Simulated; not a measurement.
# What other settings do to the phonons of Li(110) slab, 3 layers

Aim: a phonon run on Li(110) slab, 3 layers at the usual settings, then tests of other inputs against it.

Program: an electronic-structure code. Level of theory: DFT PBE, scalar-relativistic, plane waves, PAW. Results are calculated unless marked as measured.

### Step 1. Set-up

The cell holds 3 atoms: 3 Li. Its edges and angles: a = 3.040 Å, b = 3.040 Å, c = 33.671 Å, α = 90.0°, β = 90.0°, γ = 65.1°. Vacuum lies along c.

### Step 2. Linear response at the zone centre

The cell comes from relaxations at this level that are not shown. The zone centre comes first: it holds the modes that light can see, as far as symmetry allows. No field response is asked, since the mesh shows no gap.

File input.yaml:

```yaml
crystal:
  lattice:
    - [1.6355579843, 2.563085382, 0.0]
    - [-1.6355579843, 2.563085382, 0.0]
    - [0.0, 0.0, 33.6711858045]
  atoms:
    - { symbol: Li, position: [0.0, 0.0, 0.1962719329] }
    - { symbol: Li, position: [0.5, 0.5, 0.266334695] }
    - { symbol: Li, position: [0.0, 0.0, 0.3363974571] }
  periodic: [true, true, false]
kpoints:
  mp_grid: { grid: [12, 12, 1] }
hamiltonian:
  xc: pbe
scf:
  occupations: { method: methfessel_paxton, width: 0.15 }
output:
  eigenvalues: true
phonons:
  method: dfpt
```

The run is started by

```sh
$ dft run input.yaml --threads 8 --pin off --max-ram 14336MiB --backend cpu --events-out ev --progress --plain --runs-dir out
```

Numbers of over 12 decimals in the logs are rounded to 6 here.

The log of the run:

```text
Warning: crystal.symmetry: narrowed to the stabiliser of the run's FFT grids — unitary ops 8 → 4. A phonons.method: dfpt run fills in the rows of the dynamical matrix that it does not solve by its symmetry operations, which is exact only for operations that map its FFT grids onto themselves: filled in by any other, the frequencies could depend on the order in which like atoms are typed, or, by more than the grids' own error, on where the crystal sits among the grids' points. Excluded: 4 operations. The run can therefore solve more perturbations, solve them on more k-points, or both, and cost more. [rest of the remark cut]
Engine: dft, x86_64-unknown-linux-gnu
Pseudopotentials: kind: paw
Pseudopotential: Li, paw, valence charge 3, recommended cutoff 420 eV (normal), Li.paw
Functional definition: PBE
  parameter kappa = 0.804
  parameter beta = 0.066725
  exchange = pbe_x(kappa = kappa, mu = beta*pi^2/3)
  correlation = pbe_c(beta = beta)
Crystal: 3 atoms, lattice volume = 282.304 Å³
Basis set: ecut = 420 eV, 5461 PW (Γ), exchange–correlation on 48×48×480 points (8 copies of the dense FFT grid, shifted against one another)
Bands: 9, of which v1, the nominal top of the filled ones, is band 5 counted from 1 (4 counted from 0)
Symmetry: 8 space group operations
k-points: 43 of 144 (irreducible under 4 space group operations)
Non-local potential: Li, projectors of the file, l = 0: 3, l = 1: 2, l = 2: 1
PAW form: soft (Blöchl's): semilocal exchange-correlation on the pseudo side does not see the compensation charge
PAW one-centre angular grid: Li, 110 points (default); XC on 64 Gauss nodes
Initial density: superposition of atomic densities (neutral atoms: chi_scale 0, normalization atom), corrected by the library's trained network
Initial wavefunctions: pseudopotential atomic-orbital guess
Functional: x = pbe(κ = 0.804, μ = 0.219515), c = pbe(β = 0.066725)
SCF iter   1: F=—  HF=-613.549295 eV  |F-HF|=—  |Δ(HF+E_count)|=         —  Δρ=3.59e-4  dr2=1.15e-3  ethr=1.77e-3  ⟨swp⟩=8.4  Hψ=3569  notcnv=0
preconditioner: auto → LDOS  [metal: Δε(μ)=0.060 eV  Ē_g=4.087 eV  σ=0.150 eV  W_gap=0.33  n_scr=16 (ndim 8)  ℏωp=3.8 eV  f_vac=0.696  D(μ)=1.27/eV (n_scr^D=8)  β→1.0]
SCF iter   2: F=—  HF=-613.549100 eV  |F-HF|=—  |Δ(HF+E_count)|=   1.96e-4  S|Δr|=    0.00e0  Δρ=1.05e-4  dr2=1.35e-4  ethr=1.28e-5  ⟨swp⟩=1.8  Hψ=852  notcnv=0  defer=1
SCF iter   3: F=—  HF=-613.549120 eV  |F-HF|=—  |Δ(HF+E_count)|=   2.09e-5  S|Δr|=    0.00e0  Δρ=2.48e-5  dr2=1.17e-5  ethr=1.50e-6  ⟨swp⟩=1.8  Hψ=436  notcnv=0  defer=1
SCF iter   4: F=—  HF=-613.549120 eV  |F-HF|=—  |Δ(HF+E_count)|=   2.59e-8  S|Δr|=    0.00e0  Δρ=7.95e-6  dr2=4.60e-7  ethr=1.30e-7  ⟨swp⟩=1.3  Hψ=391  notcnv=0  defer=1
SCF iter   5: F=—  HF=-613.549119 eV  |F-HF|=—  |Δ(HF+E_count)|=   1.44e-6  S|Δr|=    0.00e0  Δρ=1.43e-6  dr2=9.63e-9  ethr=5.11e-9  ⟨swp⟩=2.0  Hψ=457  notcnv=0  defer=1
SCF iter   6: F=—  HF=-613.549119 eV  |F-HF|=—  |Δ(HF+E_count)|=   2.88e-8  S|Δr|=    0.00e0  Δρ=1.69e-7  dr2=2.92e-10  ethr=1.07e-10  ⟨swp⟩=2.1  Hψ=488  notcnv=0  defer=1
SCF iter   7: F=-613.549119 eV  HF=-613.549119 eV  |F-HF|=9.61e-11  |Δ(HF+E_count)|=  4.11e-10  S|Δr|=    0.00e0  Δρ=2.31e-8  dr2=3.64e-12  ethr=1.00e-12  ⟨swp⟩=7.0  Hψ=2209  notcnv=0
the search or the solves at the SCF's close seem to have found levels that the self-consistency loop had missed (the run counts 1). By its estimate they hold under 1e-12 electrons; where the run keeps them, the occupations were computed again with them
SCF 1 converged in 7 iterations: F = -613.549119 eV  dr2 = 3.64e-12
  greatest PAW one-centre occupation: 1.000 electrons in one spin orbital (limit 2), on the Li atom at site 2 (counted from 0), in its partial waves of l = 0
DFPT response loops at Γ: preconditioner auto → none (partly filled bands, converged f_vac=0.692); β = 0.50; Broyden in place of MSR1
SCF converged after 7 iterations
Stability not checked: this state was not tested for a lower state beside it, because cold or Methfessel-Paxton smearing, or corrected tetrahedra, fill the levels in a way that the test cannot read (fill_not_monotonic; see scf.lower_state_search)
Free energy (F): -613.549119 eV
Harris-Foulkes:  -613.549119 eV  (|F-HF|=9.61e-11)
Internal energy: -613.551172 eV  (E = F + TS)
E sigma→0 (E₀):  -613.549632 eV
Entropy (-TS):   0.002053 eV (0.684 meV/atom)
Fermi energy:    -3.350075 eV
--- Per-component energies (eV) ---
  E_band       = -314.209577
  E_kinetic    = 63.069295
  E_local      = -5763.537962  (includes V_loc(G=0)·N_el)
  E_nonlocal   = -99.752492
  E_hartree    = 2780.986198
  E_xc         = -29.618496
  E_vxc        = -38.105328  (∫ρ·V_xc dr)
  E_paw        = -63.008846  (= ΣΔE_a)
  E_vpaw       = -37.855426  (= ΣTr[D̂ρ^β])
  E_aug_tail   = 0.000045  (compensation charges beyond the density's cutoff)
  E_ewald      = 2498.311086
  E_smearing   = 0.002053  (= −TS)
  E_closure    = 0.000000  (closes the sum)
  Σ components = -613.549119   (vs F -613.549119, Δ=0.00e0)
--- Band table (eV; the first three rows and the last of 43) ---
  k-point 0: bands = ["-50.2209", "-50.2207", "-49.7777", "-6.6017", "-5.5701", "-3.9486", "-2.9566", "-0.4286", "-0.1891"]
  k-point 1: bands = ["-50.2203", "-50.2201", "-49.7771", "-6.5000", "-5.4669", "-3.8353", "-2.8211", "-0.3079", "-0.0540"]
  k-point 2: bands = ["-50.2186", "-50.2185", "-49.7755", "-6.1949", "-5.1594", "-3.5012", "-2.4151", "0.0417", "0.3506"]
  k-point 42: bands = ["-50.2083", "-50.2081", "-49.7650", "-3.2265", "-2.0242", "-0.5153", "0.0793", "0.2324", "1.5686"]
--- Phonons (Γ-DFPT): 9 representative perturbations + reference, on 43 of 144 k-points (Σ response iterations 30) ---
  ASR residual: 1.626e-5 → 0.000e0 eV/Å²; symmetrization residual: 4.549e-7 eV/Å²
  The last average, over the group as it would stand without the narrowing to the FFT grids, took up to 4.444e-7 eV/Å² of the zone centre's force constants
  ASR residual per site (eV/Å²): 1.11e-5 1.63e-5 8.14e-6
  Γ frequencies (cm⁻¹): -62.56 -37.59 0.00 0.00 0.00 107.69 182.48 185.43 303.93
  non-analytic LO–TO correction: not included (Born effective charges unavailable; polar crystals: no LO–TO splitting at Γ)
```

Run time: 8.8 s. Hardware: 8 threads of Intel Xeon Platinum 8488C (Sapphire Rapids), shared host; peak memory 0.92 GiB; 53 s of CPU time.

The column dr2 measures how far the density is from self-consistency, as an energy; F and HF (Harris–Foulkes) agree once it is small.

Numbers from this step:

```yaml
gap_on_the_k_mesh: 0 eV
sum_rule_residual_before_enforcement: 1.63e-5 eV/Å²
point_group: mmm
area_per_atom: 2.795 Å²
highest_optical_mode_at_the_zone_centre_no_lo_to_term: 303.9 cm⁻¹
lowest_optical_zone_centre_mode: -62.56 cm⁻¹
```

Patterns of degenerate modes are one choice out of their space. Modes at Γ (negative means imaginary):

```
mode  frequency (cm⁻¹)  symmetry
   1             -62.6       B2u
   2             -37.6       B3g
   3               0.0  acoustic
   4               0.0  acoustic
   5               0.0  acoustic
   6             107.7       B2g
   7             182.5        Ag
   8             185.4       B3u
   9             303.9       B1u
```

Displacements in mode 1 (-62.6 cm⁻¹), the largest set to 1:
```
Li1  0.00 -0.50  0.00
Li2  0.00  1.00  0.00
Li3  0.00 -0.50  0.00
```

Displacements in mode 6 (107.7 cm⁻¹), the largest set to 1:
```
Li1 -1.00  0.00  0.00
Li2  0.00  0.00  0.00
Li3  1.00  0.00  0.00
```

Before it was imposed, the acoustic sum rule was missed by 1.6e-5 eV/Å². Small misses are needed for a sound result but don't prove that mesh and cutoff are converged. The lowest optical mode is imaginary, 62.6i cm⁻¹, so the energy falls along it.

### Step 3. The dispersion

Stability and thermal properties need the whole zone. Linear response on a 4×4×1 q mesh gives force constants as far as a supercell of that size would.

Changes to input.yaml since step 2:

```diff
@@ -20 +20,6 @@
   method: dfpt
+  qmesh: [4, 4, 1]
+  temperatures: { t_max: 1000, t_step: 50 }
+  qpath:
+    path: [[0.0, 0.0, 0.0], [0.5, 0.5, 0.0], [0.64820047, 0.35179953, 0.0]]
+    npoints: 10
```

The log of the run:

```text
[...]
Crystal: 3 atoms, lattice volume = 282.304 Å³
Basis set: ecut = 420 eV, 5461 PW (Γ), exchange–correlation on 48×48×480 points (8 copies of the dense FFT grid, shifted against one another)
Bands: 9, of which v1, the nominal top of the filled ones, is band 5 counted from 1 (4 counted from 0)
[... 1 set-up line as in the run before ...]
k-points: 43 of 144 (irreducible under 4 space group operations)
[...]
SCF iter   1: F=—  HF=-613.549295 eV  |F-HF|=—  |Δ(HF+E_count)|=         —  Δρ=3.59e-4  dr2=1.15e-3  ethr=1.77e-3  ⟨swp⟩=8.4  Hψ=3569  notcnv=0
[...]
SCF iter   7: F=-613.549119 eV  HF=-613.549119 eV  |F-HF|=9.61e-11  |Δ(HF+E_count)|=  4.11e-10  S|Δr|=    0.00e0  Δρ=2.31e-8  dr2=3.64e-12  ethr=1.00e-12  ⟨swp⟩=7.0  Hψ=2209  notcnv=0
[...]
SCF 1 converged in 7 iterations: F = -613.549119 eV  dr2 = 3.64e-12
[...]
phonons: the bands overlap, so this run is a metal and interpolates without the dipole-dipole term. If the crystal is really an insulator or semiconductor, its LO-TO splitting is missing
NSCF: frozen V_eff on 43 k-points
WARN: eigensolver did not converge in 4 slots of this pass, the one above among them; of largest residual over every band (k=34): 1 band(s) unlocked (lowest unlocked band 8, counted from 0; max residual 9.27e-6 eV among the unlocked bands, 9.27e-6 eV over every band); of lowest unlocked band (k=4): band 8
[...]
DFPT response loops at q = (0, 0, 0) (fractional): preconditioner auto → none (partly filled bands, converged f_vac=0.692); β = 0.50; Broyden in place of MSR1
[...]
SCF converged after 7 iterations
[...]
Free energy (F): -613.549119 eV
[...]
Internal energy: -613.551172 eV  (E = F + TS)
E sigma→0 (E₀):  -613.549632 eV
Entropy (-TS):   0.002053 eV (0.684 meV/atom)
Fermi energy:    -3.350075 eV
[...]
--- Band table (eV; the first three rows and the last of 43) ---
[...]
--- Phonons (Γ-DFPT): 9 representative perturbations + reference (Σ response iterations 30) ---
  ASR residual: 1.682e-5 → 0.000e0 eV/Å²; symmetrization residual: 2.941e-7 eV/Å²
[...]
ASR residual per site (eV/Å²): 1.06e-5 1.68e-5 8.57e-6
  Γ frequencies (cm⁻¹): -62.56 -37.59 0.00 0.00 0.00 107.69 182.48 185.43 303.93
--- Phonons (arbitrary-q DFPT): 7 irreducible q on the 4×4×1 mesh ---
  q = [0.0000, 0.0000, 0.0000] (star 1, of the zone-centre solve; hermiticity 3.74e-7, symmetrization 8.62e-14, taken by the last average 2.84e-7): -62.56 -37.59 -0.00 0.00 0.00 107.69 182.48 185.43 303.93
  q = [0.0000, 0.2500, 0.0000] (star 4, 9 solved perturbations on 144 of 144 k-point pairs: no pair is spared here; hermiticity 6.10e-7, symmetrization 1.79e-9, taken by the last average 5.83e-6): 64.27 71.13 115.42 123.07 152.55 201.55 226.65 270.21 300.21
[...]
sum rule: each row above includes the acoustic sum rule's correction from the zone centre's row sums; it moved no ω² by more than (0.81 cm⁻¹)²
  mesh force constants: q→R imaginary residual 2.82e-18; ASR residual 1.682e-5 → 0.000e0 eV/Å²; symmetrization residual 8.882e-16 eV/Å²
  interpolated dispersion: 21 rows × 9 modes
  density of states and harmonic sums: on the 24×24×1 q-mesh, interpolated from the force constants of a 4×4×1 supercell (no non-analytic term)
  largest difference from the sums on the solved wave vectors: F 6.45e-2 eV, S 8.49e-5 and C_V 2.05e-5 eV/K
  zero-point energy: 0.112468 eV/cell   skipped modes (ω ≤ 0): 50, of them read as no rigid motion or as one in doubt: 47 (2.587e-1 modes/cell left out, lowest -62.56 cm⁻¹)   left out of the sums: 2.93e-2 of the cell's modes: C_V's classical limit lies that fraction below 3 k_B per atom; for a crystal, a wire or a layer, F and S can be off by more, and a phonons.interpolated_qmesh denser along its periods is the remedy for the sampling
```

Elapsed: 99 s, on 8 threads; peak memory 1.3 GiB.

This step gave:

| Item | Value |
| --- | --- |
| sum-rule residual before enforcement | 1.68e-5 eV/Å² |
| lowest frequency on the path | -62.56 cm⁻¹ |
| highest frequency on the path or at a solved wavevector | 325.2 cm⁻¹ |
| lowest mode on the q mesh (acoustic modes at Γ apart) | -62.56 cm⁻¹ |

Frequencies (cm⁻¹) solved at each irreducible wavevector; negative means imaginary. Frequencies by wavevector, by row:

```
q in reciprocal lattice units  star  mode 1  mode 2  mode 3  mode 4  mode 5  mode 6  mode 7  mode 8  mode 9
                        0 0 0     1   -62.6   -37.6       0       0       0   107.7   182.5   185.4   303.9
                     0 0.25 0     4    64.3    71.1   115.4   123.1   152.6   201.6   226.7   270.2   300.2
                     0 -0.5 0     2    93.3   118.5   150.8   189.2   203.6   240.8   297.7   315.8   320.6
                  0.25 0.25 0     2   -46.7   130.2   173.5   178.6   199.3   218.1   233.1   248.8   309.8
                  0.25 -0.5 0     4   107.8     122   217.8   229.8   247.8     287   292.7   305.5   315.4
                 0.25 -0.25 0     2   115.8   174.8   214.6   214.7   242.1   243.3     252   306.4   308.2
                  -0.5 -0.5 0     1     -44   176.4   184.6   229.4   295.9   302.9   312.8   319.6   325.2
```

Symmetry leaves 7 wavevectors to solve. The lowest mode among them, the acoustic zeros apart, lies at Γ and is imaginary, 62.6i cm⁻¹, so the energy falls along it.

### Step 4. Test: finite displacements in a 5×5×3 supercell

The change under test: finite displacements in a 5×5×3 supercell. Against the base run the input also has a cap on SCF iterations.

Changes to input.yaml since step 3:

```diff
@@ -16,2 +16,3 @@
   occupations: { method: methfessel_paxton, width: 0.15 }
+  max_iter: 70
 output:
@@ -19,4 +20,4 @@
 phonons:
-  method: dfpt
-  qmesh: [4, 4, 1]
+  method: fd
+  supercell: [5, 5, 3]
   temperatures: { t_max: 1000, t_step: 50 }
```

The log of the run:

```text
Error: 2 input errors — fix all and re-run
  1. invalid value for `phonons.supercell`: axis 0: the count 5 must divide kpoints.mp_grid.grid dimension 12 — the displaced supercells solve the k-mesh folded onto them, whose points must be the deck's own; the next dimension that the batch's repeats divide is 15
  2. invalid value for `phonons.supercell`: axis 1: the count 5 must divide kpoints.mp_grid.grid dimension 12 — the displaced supercells solve the k-mesh folded onto them, whose points must be the deck's own; the next dimension that the batch's repeats divide is 15
```

Run time: 0.02 s. Hardware: 8 threads; peak memory 0.045 GiB.

The program refused the input before any cycle.

The program's message: “Error: 2 input errors — fix all and re-run
  1. invalid value for `phonons.supercell`: axis 0: the count 5 must divide kpoints.mp_grid.grid dimension 12 — the displaced supercells solve the k-mesh fol …”

The fault put into the input: a supercell that doesn't divide the k mesh.

### Step 5. Test: response accuracy high

The change under test: response accuracy high. The key sets when the response loops end. Against the base run the input also has a 2×2×1 q mesh.

Changes to input.yaml since step 4:

```diff
@@ -16,3 +16,2 @@
   occupations: { method: methfessel_paxton, width: 0.15 }
-  max_iter: 70
 output:
@@ -20,4 +19,4 @@
 phonons:
-  method: fd
-  supercell: [5, 5, 3]
+  method: dfpt
+  qmesh: [2, 2, 1]
   temperatures: { t_max: 1000, t_step: 50 }
@@ -26 +25,2 @@
     npoints: 10
+  response_accuracy: high
```

The log of the run:

```text
[...]
Crystal: 3 atoms, lattice volume = 282.304 Å³
Basis set: ecut = 420 eV, 5461 PW (Γ), exchange–correlation on 48×48×480 points (8 copies of the dense FFT grid, shifted against one another)
Bands: 9, of which v1, the nominal top of the filled ones, is band 5 counted from 1 (4 counted from 0)
[... 1 set-up line as in the run before ...]
k-points: 43 of 144 (irreducible under 4 space group operations)
[...]
SCF iter   1: F=—  HF=-613.549295 eV  |F-HF|=—  |Δ(HF+E_count)|=         —  Δρ=3.59e-4  dr2=1.15e-3  ethr=1.77e-3  ⟨swp⟩=8.4  Hψ=3569  notcnv=0
[...]
SCF iter   7: F=-613.549119 eV  HF=-613.549119 eV  |F-HF|=9.61e-11  |Δ(HF+E_count)|=  4.11e-10  S|Δr|=    0.00e0  Δρ=2.31e-8  dr2=3.64e-12  ethr=1.00e-12  ⟨swp⟩=7.0  Hψ=2209  notcnv=0
[...]
SCF 1 converged in 7 iterations: F = -613.549119 eV  dr2 = 3.64e-12
[...]
SCF converged after 7 iterations
[...]
Free energy (F): -613.549119 eV
[...]
Internal energy: -613.551172 eV  (E = F + TS)
E sigma→0 (E₀):  -613.549632 eV
Entropy (-TS):   0.002053 eV (0.684 meV/atom)
Fermi energy:    -3.350075 eV
[...]
--- Band table (eV; the first three rows and the last of 43) ---
[...]
ASR residual: 1.645e-5 → 0.000e0 eV/Å²; symmetrization residual: 8.104e-9 eV/Å²
[...]
ASR residual per site (eV/Å²): 9.60e-6 1.64e-5 8.17e-6
  Γ frequencies (cm⁻¹): -62.56 -37.59 0.00 0.00 0.00 107.69 182.48 185.43 303.93
--- Phonons (arbitrary-q DFPT): 3 irreducible q on the 2×2×1 mesh ---
[...]
interpolated dispersion: 21 rows × 9 modes
[...]
```

Elapsed: 34 s, on 8 threads; peak memory 1.1 GiB.

This step gave:

```
sum-rule residual before enforcement : 1.64e-5 eV/Å²
```

Frequencies (cm⁻¹) solved at each irreducible wavevector; negative means imaginary. Frequencies by wavevector, by row:

```
q in reciprocal lattice units  star  mode 1  mode 2  mode 3  mode 4  mode 5  mode 6  mode 7  mode 8  mode 9
                        0 0 0     1   -62.6   -37.6       0       0       0   107.7   182.5   185.4   303.9
                     0 -0.5 0     2    93.3   118.5   150.8   189.2   203.6   240.8   297.7   315.8   320.6
                  -0.5 -0.5 0     1     -44   176.4   184.6   229.4   295.9   302.9   312.8   319.6   325.2
```

Patterns of degenerate modes are one choice out of their space. Modes at Γ (negative means imaginary):

(Unchanged from step 2.)

With response accuracy high the modes at Γ move by less than 0.1 cm⁻¹.

### Step 6. Outcome

```yaml
highest_optical_mode_at_the_zone_centre_no_lo_to_term_base: 304 cm⁻¹
lowest_optical_zone_centre_mode_base: -62.6 cm⁻¹
highest_optical_mode_at_the_zone_centre_no_lo_to_term_response_accuracy_high: 304 cm⁻¹
lowest_optical_zone_centre_mode_response_accuracy_high: -62.6 cm⁻¹
```

**Reading.** With finite displacements in a 5×5×3 supercell the run was refused at the start: a supercell that doesn't divide the k mesh. With response accuracy high the modes at Γ move by less than 0.1 cm⁻¹. The base run itself has imaginary modes: it ran to its end, but the structure is not a minimum. With no gap, or one that is small against the smearing, the frequencies hang on the k mesh and the smearing, most of all near Kohn anomalies. In a sheet or slab the interpolated bending branch near Γ is rough, since the rotational sum rule isn't imposed. A phonon run warned that its eigensolver left some bands unconverged in a pass. The starting cell was built on a prototype and not taken from a measurement. These are harmonic frequencies at zero temperature: anharmonic shifts, linewidths and thermal expansion are left out.

[Logs are printed without paths, hosts, clocks, repeated set-up lines and the standing remarks that a program may print on its own settings, such as how far it seeks lower states.]

[Hosts, paths, dates, database ids (printed as entryN), source tags and the programs' standing remarks are cut or masked in the printed files.]
